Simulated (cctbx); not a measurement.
**What resolution and counting buy: SiSnIr**

Space group Pnma (no. 62), a = 7.0760 Å, b = 4.1780 Å, c = 6.7300 Å, α = 90.00°, β = 90.00°, γ = 90.00°.

| atom | mult. | x | y | z | Ueq (Å²) |
| --- | --- | --- | --- | --- | --- |
| Ir1 | 4 | 0.3582 | 3/4 | 0.5715 | 0.0154 |
| Sn1 | 4 | 0.0156 | 3/4 | 0.3233 | 0.0178 |
| Si1 | 4 | 0.6923 | 3/4 | 0.6051 | 0.0223 |

This is a model crystal, built by substitution and not relaxed, with assumed displacement parameters.

Five simulated data sets (cctbx; Mo Kα, λ = 0.71073 Å; 2 % proportional error) differ in resolution or exposure (noise floor 8 counts in the first three, 8 in the last two). Each is refined with the right model, isotropic at 1.1 Å and anisotropic otherwise. How do the figures of merit and the uncertainties move?

```csv
d min (Å),top counts,"⟨I/σ⟩ (unmerged, absences included)",unique,param. (scale apart),Rint,R1,GooF,largest s.u. xyz (fractional),s.u. U of Si1 (Å²),largest error (Å)
1.1,40000,25.4,94,9,0.018,0.0044,0.76,0.00025,0.0004,0.0057
0.84,40000,22.8,201,18,0.018,0.0062,0.90,0.00019,0.0006,0.0005
0.6,40000,16.9,533,18,0.024,0.0083,0.94,0.00015,0.0004,0.0012
0.75,300,1.2,279,18,0.399,0.0767,0.93,0.00518,0.0140,0.0254
0.75,3000,6.4,279,18,0.073,0.0232,0.93,0.00071,0.0022,0.0051
```

The number of reflections grows roughly as 1/d³: 94, 201 and 533 here. R1 follows the noise rather than the truth: at 300 counts it is 0.0767, at 3000 counts 0.0232, while GooF is 0.93 and 0.93: the weights 1/σ² carry the noise. The s.u. of U (U11 where anisotropic) for Si1 goes 0.0004, 0.0006, 0.0004 Å² with resolution and 0.0140, 0.0022 Å² with exposure.

Hardware for the 0.6 Å refinement: 0.72 s on 1 thread of Arm Neoverse N1 (shared host), peak memory 0.09 GiB.

[Logs are printed without paths, hosts, clocks, repeated set-up lines and the standing remarks that a program may print on its own settings, such as how far it seeks lower states.]
